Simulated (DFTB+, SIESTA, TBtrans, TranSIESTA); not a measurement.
**biphenyldithiolate between two C chains (relaxed at zero bias, lead layers held): electron transport**

Which level of theory is enough for the transmission of biphenyldithiolate between two C chains (relaxed at zero bias, lead layers held)? The current runs along the third cell vector; the first and last atoms are layers of the leads.

Main program and level: SIESTA 5.4.2, TranSIESTA 5.4.2, TBtrans 5.4.2, DFTB+ 25.1 with libNEGF and DFTB+ 25.1; PBE, numerical atomic orbitals (DZP), PseudoDojo norm-conserving files converted to PSML; other levels are named step by step, in the first sound run; inputs show where later runs differ.

This is a report of a sequence of runs, with most program output left out.

## 1. The starting structure

The cell holds 38 atoms: 28 C, 2 S and 8 H. Its edges and angles: a = 11.839 Å, b = 9.793 Å, c = 32.298 Å, α = 90.0°, β = 90.0°, γ = 90.0°. Regions: left electrode layer, 6 atoms (6 C); scattering region, 26 atoms (16 C, 2 S and 8 H); right electrode layer, 6 atoms (6 C). Vacuum lies along a and b. The structure's axis is c.

## 2. Relaxing the channel

Contact distances set the coupling to the leads, so they are relaxed before any transport step; the lead layers are held so that they stay copies of the electrode cell.

Contents of RELAX.fdf:

```
SystemLabel RELAX
NumberOfAtoms 38
NumberOfSpecies 3
%block ChemicalSpeciesLabel
  1 6 C
  2 16 S
  3 1 H
%endblock ChemicalSpeciesLabel
LatticeConstant 1.0 Ang
%block LatticeVectors
  11.838999 0.000000 0.000000
  0.000000 9.792978 0.000000
  0.000000 0.000000 32.298288
%endblock LatticeVectors
AtomicCoordinatesFormat Ang
%block AtomicCoordinatesAndAtomicSpecies
  5.919500 4.896489 0.640000 1
  5.919500 4.896489 1.920000 1
  5.919500 4.896489 3.200000 1
  5.919500 4.896489 4.480000 1
  5.919500 4.896489 5.760000 1
  5.919500 4.896489 7.040000 1
  5.919500 4.896489 8.320000 1
  5.919500 4.896489 9.600000 1
  4.748536 4.895666 10.900516 2
  5.045743 4.722230 12.645182 1
  6.886910 5.858394 12.645456 3
  3.250000 3.572764 12.996753 3
  6.171747 5.294182 13.238642 1
  4.136285 4.022360 13.438562 1
  6.390577 5.156548 14.614247 1
  4.356726 3.886877 14.813843 1
  7.270967 5.621740 15.054022 3
  3.637693 3.323890 15.406103 3
  5.487881 4.450343 15.425662 1
  7.710381 3.479315 16.676943 3
  5.718770 4.308440 16.872371 1
  6.928524 3.794126 17.365591 1
  3.786586 5.090304 17.460055 3
  4.735190 4.680925 17.802851 1
  7.148579 3.658356 18.740919 1
  8.094631 3.250000 19.088853 3
  4.953567 4.547475 19.178935 1
  6.164081 4.040187 19.652749 1
  4.166161 4.842210 19.867970 3
  6.453752 3.854854 21.397492 2
  5.919500 4.896489 22.698288 1
  5.919500 4.896489 23.978288 1
  5.919500 4.896489 25.258288 1
  5.919500 4.896489 26.538288 1
  5.919500 4.896489 27.818288 1
  5.919500 4.896489 29.098288 1
  5.919500 4.896489 30.378288 1
  5.919500 4.896489 31.658288 1
%endblock AtomicCoordinatesAndAtomicSpecies
XC.Functional GGA
XC.Authors PBE
PAO.BasisSize DZP
PAO.EnergyShift 0.01 Ry
PAO.SplitNorm 0.15
Mesh.Cutoff 250 Ry
ElectronicTemperature 800 K
Spin non-polarized
MaxSCFIterations 100
SCF.MustConverge false
SCF.DM.Tolerance 0.0002
SCF.H.Tolerance 0.002 eV
SCF.Mixer.Method Pulay
SCF.Mixer.Weight 0.1
SCF.Mixer.History 10
WriteMullikenPop 1
%block kgrid.MonkhorstPack
  1 0 0 0.0
  0 1 0 0.0
  0 0 3 0.0
%endblock kgrid.MonkhorstPack
MD.TypeOfRun Broyden
MD.Steps 40
MD.MaxForceTol 0.05 eV/Ang
MD.MaxDispl 0.15 Ang
Geometry.Must.Converge false
WriteForces true
WriteMDXmol true
%block Geometry.Constraints
  atom [1 -- 6]
  atom [33 -- 38]
%endblock Geometry.Constraints
```

Command:

```
OMP_NUM_THREADS=1 mpirun -n 2 siesta RELAX.fdf > relax.out
```

It took 7 min on 2 MPI ranks of AMD EPYC 9R14 (Zen 4), shared host; peak memory 0.91 GiB.

The steps of the relaxation (22 of 27):

```csv
step,energy less that of the first step (eV)
1,0.0000
2,-0.6652
3,-0.8003
5,-1.0247
6,-1.0781
7,-1.1116
8,-1.1753
10,-1.2439
11,-1.2870
12,-1.3051
13,-1.3221
15,-1.3390
16,-1.3449
17,-1.3494
18,-1.3514
20,-1.3561
21,-1.3587
22,-1.3613
23,-1.3652
25,-1.3722
26,-1.3745
27,-1.3783
```

The atoms that moved most (Å):

```csv
atom,dx,dy,dz,length
C31,0.084,-0.283,-0.056,0.300
S9,-0.251,-0.158,-0.039,0.299
C8,-0.265,-0.001,0.059,0.272
S30,0.114,-0.243,0.023,0.269
C32,0.043,-0.160,-0.052,0.174
C7,-0.149,0.005,0.053,0.158
H11,0.104,-0.039,-0.094,0.145
H29,-0.046,0.077,0.078,0.119
```

Final coordinates:

```cif
data_structure
_symmetry_space_group_name_H-M 'P 1'
_symmetry_Int_Tables_number 1
_cell_length_a 11.8390
_cell_length_b 9.7930
_cell_length_c 32.2983
_cell_angle_alpha 90.000
_cell_angle_beta 90.000
_cell_angle_gamma 90.000
_cell_volume 3744.63
loop_
_atom_site_label
_atom_site_type_symbol
_atom_site_fract_x
_atom_site_fract_y
_atom_site_fract_z
_atom_site_occupancy
C1 C 0.50000 0.50000 0.01982 1
C2 C 0.50000 0.50000 0.05945 1
C3 C 0.50000 0.50000 0.09908 1
C4 C 0.50000 0.50000 0.13871 1
C5 C 0.50000 0.50000 0.17834 1
C6 C 0.50000 0.50000 0.21797 1
C7 C 0.48742 0.50049 0.25925 1
C8 C 0.47761 0.49985 0.29907 1
S9 S 0.37990 0.48381 0.33630 1
C10 C 0.43157 0.47789 0.38881 1
H11 H 0.59048 0.59424 0.38862 1
H12 H 0.27679 0.36136 0.40009 1
C13 C 0.52810 0.53737 0.40758 1
C14 C 0.35187 0.40974 0.41457 1
C15 C 0.54397 0.52539 0.45095 1
C16 C 0.36763 0.40078 0.45772 1
H17 H 0.61908 0.57400 0.46531 1
H18 H 0.30508 0.34361 0.47654 1
C19 C 0.46467 0.45771 0.47712 1
H20 H 0.65285 0.35834 0.51745 1
C21 C 0.48289 0.44509 0.52313 1
C22 C 0.58616 0.39314 0.53917 1
H23 H 0.31670 0.52373 0.54103 1
C24 C 0.39844 0.48299 0.55247 1
C25 C 0.60443 0.38108 0.58219 1
H26 H 0.68546 0.33864 0.59375 1
C27 C 0.41585 0.47183 0.59573 1
C28 C 0.51997 0.42096 0.61111 1
H29 H 0.34804 0.50233 0.61756 1
S30 S 0.55478 0.36887 0.66321 1
C31 C 0.50706 0.47111 0.70102 1
C32 C 0.50367 0.48368 0.74079 1
C33 C 0.50000 0.50000 0.78203 1
C34 C 0.50000 0.50000 0.82166 1
C35 C 0.50000 0.50000 0.86129 1
C36 C 0.50000 0.50000 0.90092 1
C37 C 0.50000 0.50000 0.94055 1
C38 C 0.50000 0.50000 0.98018 1
```

This step gave:

```yaml
free_energy: -5284.5070 eV
fermi_energy: -4.313 eV
orbitals: 430
largest_force_component_on_a_free_atom: 0.04588 eV/Å
geometry_steps: 28
```

The path lists 27 of the run's 28 geometries; the energy of the last one is missing from the table. From the first geometry to the last the energy changes by -1.38 eV.

## 3. Bulk run of the lead

This step: PBE, numerical atomic orbitals (DZP), PseudoDojo norm-conserving files converted to PSML; periodic bulk run (SIESTA 5.4.2).

System of this step: principal layer of the lead. The cell holds 6 atoms: 6 C. Cell: a = 11.839 Å, b = 9.793 Å, c = 7.680 Å, α = 90.0°, β = 90.0°, γ = 90.0°. Vacuum lies along a and b. The structure's axis is c.

The half-infinite leads enter through self-energies, which come from the Hamiltonian of one bulk principal layer. This run also gives the lead's Fermi level, to which the junction is matched.

Contents of ELEC.fdf:

```
SystemLabel ELEC
NumberOfAtoms 6
NumberOfSpecies 3
%block ChemicalSpeciesLabel
  1 6 C
  2 16 S
  3 1 H
%endblock ChemicalSpeciesLabel
LatticeConstant 1.0 Ang
%block LatticeVectors
  11.838999 0.000000 0.000000
  0.000000 9.792978 0.000000
  0.000000 0.000000 7.680000
%endblock LatticeVectors
AtomicCoordinatesFormat Ang
%block AtomicCoordinatesAndAtomicSpecies
  5.919500 4.896489 0.640000 1
  5.919500 4.896489 1.920000 1
  5.919500 4.896489 3.200000 1
  5.919500 4.896489 4.480000 1
  5.919500 4.896489 5.760000 1
  5.919500 4.896489 7.040000 1
%endblock AtomicCoordinatesAndAtomicSpecies
XC.Functional GGA
XC.Authors PBE
PAO.BasisSize DZP
PAO.EnergyShift 0.01 Ry
PAO.SplitNorm 0.15
Mesh.Cutoff 250 Ry
ElectronicTemperature 300 K
Spin non-polarized
MaxSCFIterations 200
SCF.MustConverge true
SCF.DM.Tolerance 0.0001
SCF.H.Tolerance 0.001 eV
SCF.Mixer.Method Pulay
SCF.Mixer.Weight 0.1
SCF.Mixer.History 10
WriteMullikenPop 1
%block kgrid.MonkhorstPack
  1 0 0 0.0
  0 1 0 0.0
  0 0 40 0.0
%endblock kgrid.MonkhorstPack
Diag.ParallelOverK true
TS.HS.Save true
TS.DE.Save true
```

Command:

```
OMP_NUM_THREADS=1 mpirun -n 2 siesta ELEC.fdf > dzp.lead.out
```

Run time: 4.7 s. Hardware: 2 MPI ranks; peak memory 0.44 GiB.

This step gave:

| Property | Result |
| --- | --- |
| free energy | -974.2668 eV |
| Fermi energy | -4.824 eV |
| orbitals | 78 |
| largest coupling past the next principal layer | 0 eV |

SIESTA lists orbital radii in bohr. The longest on the lead's atoms, 5.44 bohr, is 2.88 Å, so two such orbitals overlap up to 5.75 Å; the nearest atoms of layers two apart are 8.96 Å apart. The projectors of the pseudopotentials let the Hamiltonian reach a little farther than the overlap.

The open system couples each principal layer to its neighbours alone. The stored Hamiltonian has no element past the next layer.

## 4. The junction at zero bias

This step: PBE, numerical atomic orbitals (DZP), PseudoDojo norm-conserving files converted to PSML; open system by non-equilibrium Green functions (TranSIESTA 5.4.2).

System of this step: biphenyldithiolate between two C chains as built, then relaxed. The cell holds 38 atoms: 28 C, 2 S and 8 H. Cell: a = 11.839 Å, b = 9.793 Å, c = 32.298 Å, α = 90.0°, β = 90.0°, γ = 90.0°. Regions: left electrode layer, 6 atoms (6 C); scattering region, 26 atoms (16 C, 2 S and 8 H); right electrode layer, 6 atoms (6 C). Vacuum lies along a and b. The structure's axis is c.

Now the junction itself. A periodic cycle gives a start, then the density is found from Green functions with open boundaries, summed on a complex contour that starts below the deepest valence shell.

Contents of DEV.fdf:

```
SystemLabel DEV
NumberOfAtoms 38
NumberOfSpecies 3
%block ChemicalSpeciesLabel
  1 6 C
  2 16 S
  3 1 H
%endblock ChemicalSpeciesLabel
LatticeConstant 1.0 Ang
%block LatticeVectors
  11.838999 0.000000 0.000000
  0.000000 9.792978 0.000000
  0.000000 0.000000 32.298288
%endblock LatticeVectors
AtomicCoordinatesFormat Ang
%block AtomicCoordinatesAndAtomicSpecies
  5.919500 4.896489 0.640000 1
  5.919500 4.896489 1.920000 1
  5.919500 4.896489 3.200000 1
  5.919500 4.896489 4.480000 1
  5.919500 4.896489 5.760000 1
  5.919500 4.896489 7.040000 1
  5.770559 4.901254 8.373270 1
  5.654475 4.895003 9.659468 1
  4.497644 4.737946 10.861957 2
  5.109406 4.679999 12.557949 1
  6.990664 5.819412 12.551912 3
  3.276956 3.538834 12.922313 3
  6.252217 5.262494 13.164188 1
  4.165781 4.012617 13.390047 1
  6.440039 5.145094 14.564832 1
  4.352323 3.924872 14.783678 1
  7.329334 5.621198 15.028686 3
  3.611827 3.364973 15.391321 3
  5.501261 4.482316 15.410048 1
  7.729063 3.509233 16.712891 3
  5.716903 4.358710 16.896118 1
  6.939576 3.849989 17.414386 1
  3.749389 5.128858 17.474360 3
  4.717137 4.729896 17.843963 1
  7.155816 3.731885 18.803581 1
  8.115123 3.316339 19.177040 3
  4.923192 4.620623 19.241159 1
  6.155886 4.122434 19.737662 1
  4.120497 4.919318 19.946087 3
  6.568041 3.612337 21.420631 2
  6.003125 4.613548 22.641853 1
  5.962890 4.736635 23.926209 1
  5.919500 4.896489 25.258288 1
  5.919500 4.896489 26.538288 1
  5.919500 4.896489 27.818288 1
  5.919500 4.896489 29.098288 1
  5.919500 4.896489 30.378288 1
  5.919500 4.896489 31.658288 1
%endblock AtomicCoordinatesAndAtomicSpecies
XC.Functional GGA
XC.Authors PBE
PAO.BasisSize DZP
PAO.EnergyShift 0.01 Ry
PAO.SplitNorm 0.15
Mesh.Cutoff 250 Ry
ElectronicTemperature 300 K
Spin non-polarized
MaxSCFIterations 200
SCF.MustConverge true
SCF.DM.Tolerance 0.002
SCF.H.Tolerance 0.03 eV
TS.SCF.DM.Tolerance 0.0001
TS.SCF.H.Tolerance 2.205e-04 Ry
SCF.Mixer.Method Pulay
SCF.Mixer.Weight 0.1
SCF.Mixer.History 10
WriteMullikenPop 1
%block kgrid.MonkhorstPack
  1 0 0 0.0
  0 1 0 0.0
  0 0 5 0.0
%endblock kgrid.MonkhorstPack
%block TS.Elecs
  Left
  Right
%endblock TS.Elecs
%block TS.Elec.Left
  HS ELEC.TSHS
  DM-init bulk
  chemical-potential Left
  semi-inf-direction -A3
  electrode-position 1
  bulk true
  Eta 0.0001 eV
  Out-of-core true
  tbt.Out-of-core false
%endblock TS.Elec.Left
%block TS.Elec.Right
  HS ELEC.TSHS
  DM-init bulk
  chemical-potential Right
  semi-inf-direction +A3
  electrode-position end -1
  bulk true
  Eta 0.0001 eV
  Out-of-core true
  tbt.Out-of-core false
%endblock TS.Elec.Right
%block TS.ChemPots
  Left
  Right
%endblock TS.ChemPots
%block TS.ChemPot.Left
  mu V/2
  contour.eq
    begin
      C-Left
      T-Left
    end
%endblock TS.ChemPot.Left
%block TS.Contour.C-Left
  part circle
  from -40.0 eV + V/2 to -10 kT + V/2
  points 25
  method g-legendre
%endblock TS.Contour.C-Left
%block TS.Contour.T-Left
  part tail
  from prev to inf
  points 10
  method g-fermi
%endblock TS.Contour.T-Left
%block TS.ChemPot.Right
  mu -V/2
  contour.eq
    begin
      C-Right
      T-Right
    end
%endblock TS.ChemPot.Right
%block TS.Contour.C-Right
  part circle
  from -40.0 eV - V/2 to -10 kT - V/2
  points 25
  method g-legendre
%endblock TS.Contour.C-Right
%block TS.Contour.T-Right
  part tail
  from prev to inf
  points 10
  method g-fermi
%endblock TS.Contour.T-Right
TS.Elecs.Neglect.Principal true
TS.Contours.Eq.Pole 2.5 eV
%block TS.Contours.nEq
  neq
%endblock TS.Contours.nEq
%block TS.Contour.nEq.neq
  part line
  from -|V|/2 - 5 kT to |V|/2 + 5 kT
  delta 0.02 eV
  method mid-rule
%endblock TS.Contour.nEq.neq
SaveElectrostaticPotential true
DM.UseSaveDM true
SolutionMethod transiesta
TS.Voltage 0 eV
TS.SCF.dQ.Converge false
TS.Contours.nEq.Eta 0.005 eV
```

Command:

```
OMP_NUM_THREADS=1 mpirun -n 2 siesta DEV.fdf > dzp.scf0.out
```

Elapsed: 78 s, on 2 MPI ranks; peak memory 0.91 GiB.

This step gave:

- orbitals: 430
- excess charge of the open region: -0.134 e

The open region is not held to a fixed charge; it ends 0.13 electron under neutrality, which is much: levels can be shifted.

## 5. Transmission at zero bias, case PBE, DZP

This step: PBE, numerical atomic orbitals (DZP), PseudoDojo norm-conserving files converted to PSML; open system by non-equilibrium Green functions (TBtrans 5.4.2).

With the Hamiltonian fixed, the transmission follows on an energy grid along the real axis; no further self-consistency is needed.

Contents of TBT.fdf:

```
TS.Voltage 0 eV
%block TBT.k
  1 0 0 0.0
  0 1 0 0.0
  0 0 1 0.0
%endblock TBT.k
%block TBT.Contour.line
  from -2.0125 eV to 2.0125 eV
  delta 0.025 eV
  method mid-rule
%endblock TBT.Contour.line
TBT.T.Bulk true
TBT.DOS.Gf true
TBT.T.Eig 3
TBT.Elecs.Eta 0.0001 eV
TBT.DOS.A true
TBT.Current.Orb true
%include DEV.fdf
```

Command:

```
OMP_NUM_THREADS=1 mpirun -n 2 tbtrans TBT.fdf > dzp.tbt0.out
```

Elapsed: 4 s, on 2 MPI ranks; peak memory 0.2 GiB.

This step gave:

* transmission at the Fermi level: 0.007929
* open channels of the lead: 2.000
* conductance: 0.007957 G₀
* thermopower: 7.451 μV/K

One spin. Transmission against energy, zero at the Fermi level:

```csv
energy (eV),transmission
-2.000,0.814
-1.900,0.723
-1.800,0.616
-1.700,0.501
-1.600,0.391
-1.500,0.294
-1.400,0.215
-1.300,0.156
-1.200,0.113
-1.100,0.0819
-1.000,0.0602
-0.900,0.0450
-0.800,0.0342
-0.700,0.0265
-0.600,0.0210
-0.500,0.0170
-0.400,0.0140
-0.300,0.0118
-0.200,0.0101
-0.100,0.00886
0.000,0.00793
0.100,0.00724
0.200,0.00675
0.300,0.00643
0.400,0.00625
0.500,0.00621
0.600,0.00632
0.700,0.00658
0.800,0.00704
0.900,0.00773
1.000,0.00875
1.100,0.0102
1.200,0.0124
1.300,0.0158
1.400,0.0212
1.500,0.0304
1.600,0.0474
1.700,0.0829
1.800,0.171
1.900,0.432
2.000,0.960
```

Mulliken DOS an atom, one spin over height of the atomic layer and energy from the Fermi level.

Values in states/eV, 22 rows by 14 columns, each cell a mean:
```
0.104 0.123 0.114 0.083 0.070 0.110 0.074 0.129 0.082 0.061 0.143 0.132 0.127 0.105
0.080 0.134 0.066 0.024 0.025 0.030 0.021 0.035 0.022 0.020 0.040 0.072 0.136 0.081
0.066 0.139 0.060 0.011 0.013 0.012 0.009 0.014 0.008 0.010 0.017 0.062 0.140 0.066
0.057 0.142 0.059 0.007 0.009 0.007 0.006 0.008 0.004 0.007 0.011 0.061 0.143 0.057
0.050 0.145 0.060 0.006 0.008 0.004 0.004 0.006 0.003 0.005 0.008 0.062 0.145 0.050
0.044 0.148 0.062 0.005 0.007 0.003 0.003 0.005 0.002 0.005 0.007 0.063 0.148 0.044
0.039 0.150 0.064 0.005 0.006 0.003 0.003 0.004 0.002 0.004 0.006 0.065 0.150 0.040
0.036 0.152 0.068 0.004 0.006 0.002 0.003 0.004 0.002 0.004 0.006 0.068 0.152 0.037
0.035 0.154 0.072 0.004 0.006 0.002 0.003 0.003 0.001 0.004 0.006 0.072 0.153 0.036
0.036 0.156 0.077 0.004 0.007 0.002 0.003 0.003 0.001 0.004 0.006 0.077 0.155 0.036
0.038 0.157 0.084 0.004 0.007 0.002 0.003 0.004 0.001 0.005 0.006 0.083 0.156 0.039
0.043 0.157 0.092 0.005 0.008 0.002 0.003 0.004 0.002 0.005 0.006 0.091 0.156 0.043
0.051 0.157 0.103 0.005 0.009 0.003 0.004 0.004 0.002 0.005 0.007 0.101 0.156 0.050
0.060 0.155 0.116 0.006 0.011 0.003 0.005 0.005 0.002 0.006 0.007 0.113 0.155 0.060
0.073 0.153 0.132 0.007 0.013 0.004 0.006 0.007 0.003 0.007 0.009 0.128 0.153 0.071
0.087 0.148 0.153 0.008 0.016 0.006 0.007 0.009 0.004 0.009 0.011 0.147 0.148 0.085
0.102 0.141 0.176 0.011 0.020 0.008 0.010 0.012 0.005 0.011 0.014 0.169 0.143 0.100
0.113 0.134 0.199 0.015 0.025 0.013 0.014 0.017 0.008 0.014 0.019 0.191 0.136 0.112
0.115 0.128 0.217 0.021 0.032 0.020 0.020 0.024 0.013 0.018 0.027 0.211 0.130 0.118
0.106 0.131 0.218 0.029 0.038 0.029 0.027 0.034 0.019 0.022 0.038 0.218 0.130 0.114
0.090 0.146 0.195 0.037 0.041 0.040 0.034 0.045 0.026 0.026 0.051 0.205 0.140 0.102
0.086 0.165 0.163 0.042 0.040 0.048 0.037 0.053 0.033 0.027 0.061 0.180 0.157 0.096
```
Columns: height of the atomic layer (Å) from 8.37 to 23.9 (not evenly spaced); rows upwards: energy from the Fermi level (eV) from -2 to 2.

One spin. The open channels of the lead stays at 2.00 for energy from -2 to 2 eV.

One spin; device region. Density of states, device against energy, zero at the Fermi level; read off at these points:

energy (eV), density of states, device (states/eV) and a bar from the least value:
```
     -2.0       1.69 ###########
     -1.9       1.66 ###########
     -1.8       1.63 ###########
     -1.7       1.58 ##########
     -1.6       1.52 ##########
     -1.5       1.44 #########
     -1.4       1.36 ########
     -1.3       1.27 #######
     -1.2       1.19 ######
     -1.1       1.11 #####
     -1.0       1.04 #####
     -0.9       0.98 ####
     -0.8       0.92 ###
     -0.7       0.87 ###
     -0.6       0.82 ##
     -0.5       0.78 ##
     -0.4       0.75 ##
     -0.3       0.72 #
     -0.2       0.69 #
     -0.1       0.67 #
      0.0       0.65 #
      0.1       0.63 
      0.2       0.62 
      0.3       0.61 
      0.4       0.60 
      0.5       0.59 
      0.6       0.59 
      0.7       0.59 
      0.8       0.59 
      0.9       0.59 
      1.0       0.60 
      1.1       0.61 
      1.2       0.62 
      1.3       0.64 #
      1.4       0.67 #
      1.5       0.71 #
      1.6       0.79 ##
      1.7       0.93 ####
      1.8       1.25 #######
      1.9       2.08 ###############
      2.0       3.48 ##############################
```

Table of eigenchannel transmission, channel 1 by energy, zero at the Fermi level:

```csv
energy (eV),"eigenchannel transmission, channel 1"
-2.000,0.814
-1.900,0.723
-1.800,0.616
-1.700,0.501
-1.600,0.391
-1.500,0.294
-1.400,0.215
-1.300,0.156
-1.200,0.113
-1.100,0.0819
-1.000,0.0602
-0.900,0.0450
-0.800,0.0342
-0.700,0.0265
-0.600,0.0210
-0.500,0.0170
-0.400,0.0140
-0.300,0.0118
-0.200,0.0101
-0.100,0.00886
0.000,0.00793
0.100,0.00724
0.200,0.00675
0.300,0.00643
0.400,0.00625
0.500,0.00621
0.600,0.00632
0.700,0.00658
0.800,0.00704
0.900,0.00773
1.000,0.00875
1.100,0.0102
1.200,0.0124
1.300,0.0158
1.400,0.0212
1.500,0.0304
1.600,0.0474
1.700,0.0829
1.800,0.171
1.900,0.432
2.000,0.960
```

The conductance is 0.00796 G0. At the Fermi level one eigenchannel carries it, with T = 0.0079. The thermopower is positive, since T(E) falls through the Fermi level. By hand: With G0 = 2e²/h = 77.48 µS, G = 0.00796 × 77.48 µS = 0.616 µS, a resistance of 1.62 MΩ. Mott's formula S = −(π²k²T/3e) d ln T/dE has the factor 7.33 µV/K × eV at 300 K; T(−0.05 eV) = 0.008360 and T(+0.05 eV) = 0.007558 give a slope of -1.01 per eV and S ≈ 7.39 µV/K, against 7.45 from the full integral.

## 6. The open system under bias, bias 0.25 V

This step: PBE, numerical atomic orbitals (DZP), PseudoDojo norm-conserving files converted to PSML; open system by non-equilibrium Green functions (TranSIESTA 5.4.2).

The lower lead's level is set to +0.125 eV and the upper one's to -0.125 eV. The run starts from the density of the voltage before, since a large jump in bias often fails to converge.

Edit DEV.fdf of step 4 so:

```diff
@@ -63,3 +63,3 @@
 Spin non-polarized
-MaxSCFIterations 200
+MaxSCFIterations 120
 SCF.MustConverge true
@@ -68,6 +68,6 @@
 TS.SCF.DM.Tolerance 0.0001
-TS.SCF.H.Tolerance 2.205e-04 Ry
+TS.SCF.H.Tolerance 3.675e-04 Ry
 SCF.Mixer.Method Pulay
 SCF.Mixer.Weight 0.1
-SCF.Mixer.History 10
+SCF.Mixer.History 4
 WriteMullikenPop 1
@@ -162,3 +162,3 @@
 SolutionMethod transiesta
-TS.Voltage 0 eV
+TS.Voltage 0.25 eV
 TS.SCF.dQ.Converge false
```

Command:

```
OMP_NUM_THREADS=1 mpirun -n 2 siesta DEV.fdf > dzp.scf0.25.out
```

The job ended after 25 s (2 MPI ranks; peak memory 0.93 GiB).

Electrostatic, mean over the points within 1.5 Å of the atoms' projections. Table of potential energy less that at 0 V, bias 0.25 V by z:

```csv
z (Å),"potential energy less that at 0 V, bias 0.25 V (eV)"
0,0.125
2,0.119
4,0.114
6,0.111
8,0.107
10,0.0941
12,0.0654
14,0.0376
16,0.00510
18,-0.0321
20,-0.0575
22,-0.0902
24,-0.105
26,-0.111
28,-0.114
30,-0.119
32,-0.125
```

The open region is not held to a fixed charge; it ends 0.13 electron under neutrality, which is much: levels can be shifted.

[end of part 1 of 3]

[Logs are printed without paths, hosts, clocks, repeated set-up lines and the standing remarks that a program may print on its own settings, such as how far it seeks lower states.]

[Hosts, paths, dates, database ids (printed as entryN), source tags and the programs' standing remarks are cut or masked in the printed files.]
